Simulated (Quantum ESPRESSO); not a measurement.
# BN(110), H on both faces, stepped through the number of layers, part 2 of 10

Wanted: a table for BN(110), H on both faces against the number of layers, and what can be fitted to it.

Quantum ESPRESSO 7.5; plane-wave DFT, PBE, GBRV ultrasoft pseudopotentials.

So far. Step 2 (Relaxing cell and ions of the reference):  The last row is no step: it is a fresh SCF in the final cell with a new plane-wave basis, +0 meV from the row before. The relaxed cell has a = 3.624 Å (conventional setting).

### 3. SCF with pw.x of the reference

A bulk run at that cell gives the reference energy and levels.

The input, ref.bulk.in:

```
&control
  prefix = 'ref.bulk'
  outdir = './out'
  pseudo_dir = './pseudo'
  calculation = 'scf'
  tprnfor = .true.
/
&system
  ibrav = 0
  nat = 4
  ntyp = 2
  ecutwfc = 40
  ecutrho = 200
  occupations = 'smearing'
  smearing = 'fd'
  degauss = 0.002
  nbnd = 12
/
&electrons
  conv_thr = 1e-09
  mixing_beta = 0.4
  electron_maxstep = 120
/
ATOMIC_SPECIES
  B   10.8100  b_pbe_v1.4.uspp.F.UPF
  N   14.0070  n_pbe_v1.2.uspp.F.UPF
CELL_PARAMETERS angstrom
  3.62362632200000 0.00000000000000 0.00000000000000
  0.00000000000000 2.56232690000000 0.00000000000000
  0.00000000000000 0.00000000000000 2.56232690000000
ATOMIC_POSITIONS crystal
  B   0.000000000000 0.000000000000 0.000000000000
  N   0.249999178000 0.500000000000 0.000000000000
  B   0.500000000000 0.500000000000 0.500000000000
  N   0.750000822000 0.000000000000 0.500000000000
K_POINTS automatic
  6 9 9 0 0 0
```

Launch:

```console
> OMP_NUM_THREADS=1 mpirun -n 4 pw.x -nk 4 -in ref.bulk.in > ref.bulk.out
```

Log:

```text
[banner, memory and clock lines left out]
Program PWSCF v.7.5 starts
[citation notice left out]

[...]
Message from routine setup:
[...]
bravais-lattice index     =            0
     lattice parameter (alat)  =       6.8477  a.u.
     unit-cell volume          =     160.5495 (a.u.)^3
     number of atoms/cell      =            4
     number of atomic types    =            2
     number of electrons       =        16.00
     number of Kohn-Sham states=           12
     kinetic-energy cutoff     =      40.0000  Ry
     charge density cutoff     =     200.0000  Ry
     scf convergence threshold =      1.0E-09
     mixing beta               =       0.4000
     number of iterations used =            8  plain     mixing
     Exchange-correlation= SLA  PW   PBE  PBE
                           (   1   4   3   4   0   0   0)

[...]
PseudoPot. # 1 for B  read from file:
     ./pseudo/b_pbe_v1.4.uspp.F.UPF
     Pseudo is Ultrasoft + core correction, Zval =  3.0
     Generated by new atomic code, or converted to UPF format
     Using radial grid of  781 points,  4 beta functions with:
                l(1) =   0
                l(2) =   0
                l(3) =   1
                l(4) =   1
     Q(r) pseudized with  8 coefficients,  rinner =    1.100   1.100   1.100

     PseudoPot. # 2 for N  read from file:
     ./pseudo/n_pbe_v1.2.uspp.F.UPF
     Pseudo is Ultrasoft + core correction, Zval =  5.0
     Generated by new atomic code, or converted to UPF format
     Using radial grid of  729 points,  4 beta functions with:
                l(1) =   0
                l(2) =   0
                l(3) =   1
                l(4) =   1
     Q(r) pseudized with  8 coefficients,  rinner =    0.900   0.900   0.900

     atomic species   valence    mass     pseudopotential
     B                 3.00    10.81000     B ( 1.00)
     N                 5.00    14.00700     N ( 1.00)

      8 Sym. Ops. (no inversion) found

[...]
number of k points=    60  Fermi-Dirac smearing, width (Ry)=  0.0020
[...]
Dense  grid:     7699 G-vectors     FFT dimensions: (  32,  24,  24)

     Smooth grid:     5511 G-vectors     FFT dimensions: (  27,  20,  20)

     Initial potential from superposition of free atoms

     starting charge      15.9994, renormalised to      16.0000
     Starting wfcs are   16 randomized atomic wfcs

     per-process dynamical memory:    11.2 Mb

     Self-consistent Calculation

     iteration #  1     ecut=    40.00 Ry     beta= 0.40
     Davidson diagonalization with overlap
     ethr =  1.00E-02,  avg # of iterations =  2.6

     total energy              =     -53.36453974 Ry
     estimated scf accuracy    <       0.43604567 Ry

     iteration #  2     ecut=    40.00 Ry     beta= 0.40
[...]
total energy              =     -53.42020997 Ry
     estimated scf accuracy    <       0.03944603 Ry

     iteration #  3     ecut=    40.00 Ry     beta= 0.40
[...]
total energy              =     -53.41977594 Ry
     estimated scf accuracy    <       0.01057219 Ry

     iteration #  4     ecut=    40.00 Ry     beta= 0.40
[...]
total energy              =     -53.42041464 Ry
     estimated scf accuracy    <       0.00021754 Ry

     iteration #  5     ecut=    40.00 Ry     beta= 0.40
[...]
total energy              =     -53.42046987 Ry
     estimated scf accuracy    <       0.00017857 Ry

     iteration #  6     ecut=    40.00 Ry     beta= 0.40
[...]
total energy              =     -53.42050357 Ry
     estimated scf accuracy    <       0.00000007 Ry

     iteration #  7     ecut=    40.00 Ry     beta= 0.40
[...]
total energy              =     -53.42050412 Ry
     estimated scf accuracy    <       0.00000020 Ry

     iteration #  8     ecut=    40.00 Ry     beta= 0.40
[...]
total energy              =     -53.42050416 Ry
     estimated scf accuracy    <          2.0E-09 Ry

     iteration #  9     ecut=    40.00 Ry     beta= 0.40
[...]
End of self-consistent calculation

          k = 0.0000 0.0000 0.0000 (   673 PWs)   bands (ev):

    -9.0875  -3.5467   2.1815   6.1757   6.1757  11.0480  11.0480  11.0482
    15.5149  19.8369  19.8369  19.8370

          k = 0.0000 0.0000 0.1571 (   679 PWs)   bands (ev):

    -8.8886  -3.4874   2.3485   5.3128   6.3439  10.1375  10.5437  10.9733
    16.2967  20.0020  20.0040  20.4056

[...]
the Fermi energy is    11.9427 ev

!    total energy              =     -53.42050416 Ry
     estimated scf accuracy    <          8.3E-10 Ry
     smearing contrib. (-TS)   =      -0.00000000 Ry
     internal energy E=F+TS    =     -53.42050416 Ry

     The total energy is F=E-TS. E is the sum of the following terms:
     one-electron contribution =       8.97770225 Ry
     hartree contribution      =       7.24333375 Ry
     xc contribution           =     -17.08587528 Ry
     ewald contribution        =     -52.55566489 Ry

     convergence has been achieved in   9 iterations

     Forces acting on atoms (cartesian axes, Ry/au):

     atom    1 type  1   force =     0.00000000    0.00000000    0.00000000
     atom    2 type  2   force =     0.00000589    0.00000000    0.00000000
     atom    3 type  1   force =     0.00000000    0.00000000    0.00000000
     atom    4 type  2   force =    -0.00000589    0.00000000    0.00000000

     Total force =     0.000008     Total SCF correction =     0.000000

[...]
```

Elapsed: 2 s, on 4 MPI ranks of Arm Neoverse V2, shared host; peak memory 0.09 GiB.

Numbers from this step:

- free energy: -726.8230 eV
- valence top, on the run's zero: 11.05 eV
- conduction bottom, on the run's zero: 15.51 eV
- gap by band count: 4.467 eV

(Continued in part 3 of 10.)

[Logs are printed without paths, hosts, clocks, repeated set-up lines and the standing remarks that a program may print on its own settings, such as how far it seeks lower states.]

[Hosts, paths, dates, database ids (printed as entryN), source tags and the programs' standing remarks are cut or masked in the printed files.]

[Maps of the electrostatic potential energy from the unnamed code leave out the sawtooth potential of an applied field or a dipole correction, so their vacuum need not be flat; planar profiles and work functions include it.]
